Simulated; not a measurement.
# ZrS2 (2H monolayer): band gap by G0W0 on HSE06

How far does one-shot GW move the HSE06 gap of ZrS2 (2H monolayer)?

Program: the unnamed code. Level of theory: HSE06, then G0W0 on it, plane waves, PAW. Results are calculated unless marked as measured.

### 1. Starting point

The cell holds 3 atoms: 1 Zr and 2 S. Its edges and angles: a = 3.525 Å, b = 3.525 Å, c = 29.500 Å, α = 90.0°, β = 90.0°, γ = 120.0°. Vacuum lies along c.

The structure was relaxed with PBEsol. The runs that relaxed it are not among those shown. The Coulomb interaction is cut off across the vacuum.

### 2. HSE06 levels on the mesh and at the corners of the zone

The screened hybrid is the usual rung above semilocal functionals: a quarter of exact exchange, cut off beyond a few ångström.

This step: DFT, HSE06, plane waves, PAW; PAW set soft_1.

Contents of input.yaml:

```yaml
crystal:
  lattice:
    - [3.5252198876, 0.0, 0.0]
    - [-1.7626099438, 3.0529299766, 0.0]
    - [0.0, 0.0, 29.5]
  atoms:
    - { symbol: Zr, position: [0.3333333333, 0.6666666667, 0.5] }
    - { symbol: S, position: [0.6666666667, 0.3333333333, 0.5531178447] }
    - { symbol: S, position: [0.6666666667, 0.3333333333, 0.4468821553] }
  periodic: [true, true, false]
kpoints:
  mp_grid: { grid: [6, 6, 1] }
  band_path:
    path:
      - [0.0, 0.0, 0.0]
      - [0.5, 0.0, 0.0]
      - [0.3333333333, 0.3333333333, 0.0]
      - [0.1333333333, 0.1333333333, 0.0]
      - [0.4, 0.0, 0.0]
      - [0.2, 0.2, 0.0]
    npoints: 1
hamiltonian:
  xc: hse06
  pseudopotentials: { kind: paw, paw: { folder: soft_1 } }
scf:
  occupations: { method: fixed }
  n_extra_bands: 5
  convergence: { dr2_threshold: 1.0e-10 }
output:
  eigenvalues: true
```

Launch:

```
$ dft run input.yaml --threads 4 --pin off --max-ram 17510MiB --backend cpu --events-out ev --progress --plain --runs-dir out
```

Numbers of over 12 decimals in the logs are rounded to 6 here.

What it wrote:

```text
scf.n_extra_bands = 5 over 12 filled bands (N_el = 24.0): the run solves 17 bands
Engine: dft, aarch64-unknown-linux-gnu
Pseudopotentials: kind: paw
Pseudopotential: Zr, paw, valence charge 12, recommended cutoff 420 eV (normal), soft_1/Zr.paw
Pseudopotential: S, paw, valence charge 6, recommended cutoff 420 eV (normal), soft_1/S.paw
Functional definition: HSE06
  parameter a = 0.25
  parameter omega = 0.11/bohr
  exchange = pbe_x - a*pbe_x_sr(omega) + a*exact_x_sr(omega)
  correlation = pbe_c
davidson cushion auto → on  (no smearing: the cushion is to keep the highest requested band from converging to the state above it; pin scf.eigensolver.cushion to override)
Crystal: 3 atoms, lattice volume = 317.486 Å³
Basis set: ecut = 420 eV, 6153 PW (Γ)
Bands: 17, of which v1, the nominal top of the filled ones, is band 12 counted from 1 (11 counted from 0)
Symmetry: 12 space group operations
Space group: P-6m2 (ITA 187), of the structure as read, at distance tolerance 6.8e-5 Å
k-points: 7 of 36 (time reversal used)
Non-local potential: Zr, projectors of the file, l = 0: 3, l = 1: 2, l = 2: 2, l = 3: 1
Non-local potential: S, projectors of the file, l = 0: 2, l = 1: 2, l = 2: 1
PAW form: soft (Blöchl's): semilocal exchange-correlation on the pseudo side does not see the compensation charge
PAW frozen core: Zr, regenerated for the run's functional, and the local potential with it (the file was generated under x = pbe(κ = 0.804, μ = 0.219515), c = pbe(β = 0.066725))
PAW frozen core: S, regenerated for the run's functional, and the local potential with it (the file was generated under x = pbe(κ = 0.804, μ = 0.219515), c = pbe(β = 0.066725))
PAW one-centre angular grid: Zr, 590 points (default); XC on 64 Gauss nodes
PAW one-centre angular grid: S, 110 points (default); XC on 64 Gauss nodes
Initial density: superposition of atomic densities (neutral atoms: chi_scale 0, normalization atom)
Initial wavefunctions: pseudopotential atomic-orbital guess
Functional: x = pbe(κ = 0.804, μ = 0.219515), c = pbe(β = 0.066725), warm-up for x = pbe(κ = 0.804, μ = 0.219515) + 0.25 (exact − pbe) at short range (hse, ω = 0.207870 Å⁻¹), c = pbe(β = 0.066725); HSE06 as pw.x's `hse` composes it (authors' and Libxc's form: `xc: wpbeh`)
iter 1 solved again at ethr=1.16e-2 eV; its pass at ethr=1.00e-1 eV (dr2=2.78e0 eV) is discarded
SCF iter   1: F=—  HF=-5992.852637 eV  |F-HF|=—  |Δ(HF+E_count)|=         —  Δρ=2.30e-2  dr2=2.77e0  ethr=1.16e-2  ⟨swp⟩=2.7  Hψ=649  notcnv=0
preconditioner: auto → none  [insulator: Δε(μ)=1.697 eV  Ē_g=8.860 eV  n_scr=16 (ndim 8)  ℏωp=8.3 eV  f_vac=0.753]
SCF iter   2: F=—  HF=-5992.359700 eV  |F-HF|=—  |Δ(HF+E_count)|=   4.93e-1  Δρ=1.52e-2  dr2=1.81e0  ethr=1.15e-2  ⟨swp⟩=3.1  Hψ=345  notcnv=0
SCF iter   3: F=—  HF=-5992.175694 eV  |F-HF|=—  |Δ(HF+E_count)|=   1.84e-1  Δρ=8.13e-3  dr2=5.99e-1  ethr=7.56e-3  ⟨swp⟩=3.0  Hψ=310  notcnv=0
SCF iter   4: F=—  HF=-5992.088387 eV  |F-HF|=—  |Δ(HF+E_count)|=   8.73e-2  Δρ=4.14e-3  dr2=9.09e-2  ethr=2.49e-3  ⟨swp⟩=2.0  Hψ=266  notcnv=0
iter 5 solved again at ethr=6.28e-6 eV; its pass at ethr=3.79e-4 eV (dr2=1.51e-3 eV) is discarded
SCF iter   5: F=—  HF=-5992.080419 eV  |F-HF|=—  |Δ(HF+E_count)|=   7.97e-3  Δρ=7.81e-4  dr2=1.87e-3  ethr=6.28e-6  ⟨swp⟩=4.3  Hψ=697  notcnv=0
eigensolver tolerance schedule calibrated: the retry pair's looser diagonalisation under-reported the residual by θ = 0.20 (0.11/decade); ethr = c·dr2/N_el runs at the constant in force after the calibration composes with the one it found (an armed cap, an earlier calibration), c = 8.2e-2
SCF iter   6: F=—  HF=-5992.080396 eV  |F-HF|=—  |Δ(HF+E_count)|=   2.31e-5  Δρ=2.35e-4  dr2=2.97e-4  ethr=6.28e-6  ⟨swp⟩=2.0  Hψ=266  notcnv=0
SCF iter   7: F=-5992.080378 eV  HF=-5992.080379 eV  |F-HF|=7.14e-7  |Δ(HF+E_count)|=   1.67e-5  Δρ=3.00e-5  dr2=2.01e-6  ethr=1.02e-6  ⟨swp⟩=4.0  Hψ=336  notcnv=0
SCF 1 stopped early in 7 iterations: F = -5992.080378 eV  dr2 = 2.01e-6
  greatest PAW one-centre occupation: 0.997 electrons in one spin orbital (limit 2), on the Zr atom at site 0 (counted from 0), in its partial waves of l = 0
Initial density: handed on by an earlier stage of this run
Initial wavefunctions: those handed on with the density
Functional: x = pbe(κ = 0.804, μ = 0.219515) + 0.25 (exact − pbe) at short range (hse, ω = 0.207870 Å⁻¹), c = pbe(β = 0.066725); HSE06 as pw.x's `hse` composes it (authors' and Libxc's form: `xc: wpbeh`)
Exchange kernel: α = 0.2500, screened, ω = 0.2079 Å⁻¹, Wigner–Seitz truncation, v(0) = 1046.1214 eV·Å³, q-mesh 6×6×1, nearest image of the exchange supercell L = 21.15 Å, pair-density grid 18×18×125, without the augmentation charges, whose exchange is taken in its separable form by FFT convolution over the k-point mesh (sized by the pseudopotential files, 24×24×200 at the most), smooth part of the exact exchange by density-matrix convolution
Frozen-core exchange: fock
SCF iter   1: F=—  HF=-5995.722101 eV  |F-HF|=—  |Δ(HF+E_count)|=         —  Δρ=4.18e-3  dr2=1.81e-1  ethr=8.39e-8  ⟨swp⟩=10.6  Hψ=845  notcnv=0
preconditioner: auto → none  [insulator: Δε(μ)=2.063 eV  Ē_g=9.843 eV  n_scr=16 (ndim 8)  ℏωp=8.3 eV  f_vac=0.761]
[...]
SCF iter   5: F=—  HF=-5995.690586 eV  |F-HF|=—  |Δ(HF+E_count)|=   3.15e-4  Δρ=1.04e-4  dr2=1.13e-4  ethr=2.80e-8  ⟨swp⟩=4.7  Hψ=472  notcnv=0
SCF iter   6: F=-5995.690559 eV  HF=-5995.690563 eV  |F-HF|=3.49e-6  |Δ(HF+E_count)|=   2.31e-5  Δρ=1.80e-5  dr2=5.09e-6  ethr=2.80e-8  ⟨swp⟩=4.1  Hψ=396  notcnv=0
SCF 2 stopped early in 6 iterations: F = -5995.690559 eV  dr2 = 5.09e-6
  greatest PAW one-centre occupation: 0.999 electrons in one spin orbital (limit 2), on the Zr atom at site 0 (counted from 0), in its partial waves of l = 0
hybrid outer 1: dexx = +1.126e-2 eV, tail = 1.67e-5 eV
Exchange kernel: α = 0.2500, screened, ω = 0.2079 Å⁻¹, Wigner–Seitz truncation, v(0) = 1046.1214 eV·Å³, q-mesh 6×6×1, nearest image of the exchange supercell L = 21.15 Å, pair-density grid 18×18×125, without the augmentation charges, whose exchange is taken in its separable form by FFT convolution over the k-point mesh (sized by the pseudopotential files, 24×24×200 at the most), smooth part of the exact exchange by density-matrix convolution
Frozen-core exchange: fock
SCF iter   1: F=—  HF=-5995.690495 eV  |F-HF|=—  |Δ(HF+E_count)|=         —  Δρ=1.38e-5  dr2=9.28e-7  ethr=3.48e-7  ⟨swp⟩=2.1  Hψ=267  notcnv=0
preconditioner: auto → none  [insulator: Δε(μ)=1.893 eV  Ē_g=9.662 eV  n_scr=16 (ndim 8)  ℏωp=8.3 eV  f_vac=0.762]
SCF iter   2: F=—  HF=-5995.690495 eV  |F-HF|=—  |Δ(HF+E_count)|=   5.43e-8  Δρ=6.75e-6  dr2=2.19e-7  ethr=3.19e-9  ⟨swp⟩=4.1  Hψ=392  notcnv=0
SCF iter   3: F=—  HF=-5995.690495 eV  |F-HF|=—  |Δ(HF+E_count)|=   2.70e-7  Δρ=3.21e-6  dr2=1.15e-7  ethr=6.71e-10  ⟨swp⟩=3.6  Hψ=331  notcnv=0
SCF iter   4: F=—  HF=-5995.690495 eV  |F-HF|=—  |Δ(HF+E_count)|=   2.05e-8  Δρ=1.09e-6  dr2=1.38e-8  ethr=4.47e-10  ⟨swp⟩=2.0  Hψ=266  notcnv=0
iter 5 solved again at ethr=1.00e-12 eV; its pass at ethr=5.44e-11 eV (dr2=1.70e-10 eV) is discarded
SCF iter   5: F=—  HF=-5995.690495 eV  |F-HF|=—  |Δ(HF+E_count)|=   1.80e-9  Δρ=1.82e-7  dr2=1.41e-9  ethr=1.00e-12  ⟨swp⟩=3.9  Hψ=698  notcnv=0
eigensolver tolerance schedule: the retry pair's looser diagonalisation over-reported the residual by 0.14 of it (diagonalisation noise at 0.14 of the residual, at the tolerance the schedule requests for it); recorded, not acted on — ethr = c·dr2/N_el stays at c = 1.0e-1
SCF iter   6: F=—  HF=-5995.690495 eV  |F-HF|=—  |Δ(HF+E_count)|=   7.94e-9  Δρ=5.60e-7  dr2=3.08e-9  ethr=1.00e-12  ⟨swp⟩=5.3  Hψ=466  notcnv=0
SCF iter   7: F=-5995.690495 eV  HF=-5995.690495 eV  |F-HF|=3.91e-11  |Δ(HF+E_count)|=  6.62e-10  Δρ=7.14e-8  dr2=5.30e-11  ethr=1.00e-12  ⟨swp⟩=4.0  Hψ=390  notcnv=0
SCF 3 converged in 7 iterations: F = -5995.690495 eV  dr2 = 5.30e-11
hybrid outer 2: dexx = +3.483e-7 eV, tail = 1.97e-9 eV, Δε = 4.82e-3 eV (about 5.93e-5 eV left of the loop's levels)
NSCF: frozen V_eff on 6 k-points
hybrid SCF converged: 2 outer / 13 inner (+7 warm-up), last move |dexx| = 3.48e-7 eV, tail = 1.97e-9 eV
Stability not checked: this state was not tested for a lower state beside it, because the functional holds exact exchange (a hybrid, or Hartree-Fock), whose exchange loop this test does not read (fock_operator; see scf.lower_state_search)
Free energy (F): -5995.690495 eV
Frozen-core exchange: fock
Harris-Foulkes:  -5995.690495 eV  (|F-HF|=3.91e-11)
Internal energy: -5995.690495 eV  (E = F + TS)
E sigma→0 (E₀):  -5995.690495 eV
Fermi energy:    -7.614102 eV
--- Per-component energies (eV) ---
  E_band       = -529.886446
  E_kinetic    = 526.882911
  E_local      = -29769.591234  (includes V_loc(G=0)·N_el)
  E_nonlocal   = 140.843833
  E_hartree    = 14534.713813
  E_xc         = -268.200739
  E_vxc        = -279.676121  (∫ρ·V_xc dr)
  E_exx        = -54.148861  (= α·E_x^exact, valence–valence)
  E_paw        = -4194.702455  (= ΣΔE_a)
  E_vpaw       = -109.475652  (= ΣTr[D̂ρ^β])
  E_aug_tail   = -0.000024  (compensation charges beyond the density's cutoff)
  E_ewald      = 13089.093061
  E_core_change = -0.580800  (= ΣΔE_core)
  E_smearing   = -0.000000  (= −TS)
  E_closure    = -0.000000  (closes the sum)
  Σ components = -5995.690495   (vs F -5995.690495, Δ=1.82e-12)
--- Band table (eV; the first three rows and the last of 7) ---
  k-point 0: bands = [... 8 lower, -9.1892, -8.1334, -8.1334, -7.9172, -4.0516, -2.7242, -2.7242, -2.4581, ... 1 higher]
  k-point 1: bands = [... 8 lower, -9.1328, -8.9173, -8.6000, -7.6285, -4.7216, -2.6704, -2.5957, -2.4994, ... 1 higher]
  k-point 2: bands = [... 8 lower, -10.2697, -9.3121, -8.4047, -7.8766, -5.6879, -2.4969, -2.0575, -1.8893, ... 1 higher]
  k-point 6: bands = [... 8 lower, -10.3360, -10.1619, -9.1567, -8.2309, -5.0066, -3.2272, -1.2320, -1.0053, ... 1 higher]
  the weakly bound empty levels are not read free of the cell's end (exact_exchange)
```

Elapsed: 59 s, on 4 threads of Arm Neoverse V1, shared host; peak memory 3.8 GiB; 3.7 min of CPU time.

Reading the cycles: dr2 is the Hartree energy of the density residual (eV), the measure of convergence; HF is the Harris–Foulkes estimate of the energy, which meets the free energy F at convergence.

Numbers from this step:

* gap: 1.800 eV
* valence top at: k = (0.133, 0.133, 0.000)
* conduction bottom at: k = (0.400, 0.000, 0.000)
* least direct gap: 2.094 eV
* cell height: 29.5 Å
* thickness between outer atoms: 3.134 Å
* ionisation potential (top face): 7.562 eV
* electron affinity (top face): 5.762 eV
* exact-exchange fraction: 0.25

The gap is indirect, with the least direct gap 0.29 eV higher.

(Continued in part 2 of 2.)

[Paths, hosts, dates, memory and timing lines, banners, echoed tables and standing remarks are left out of the program output.]

[Logs are printed without paths, hosts, clocks, repeated set-up lines and the standing remarks that a program may print on its own settings, such as how far it seeks lower states.]

[Runs of the session that timed out or met a known fault of the program may be left out.]

[Cells called generated may have been cut or substituted from an entry of the Crystallography Open Database or the Materials Project.]

[Hosts, paths, dates, database ids (printed as entryN), source tags and the programs' standing remarks are cut or masked in the printed files.]
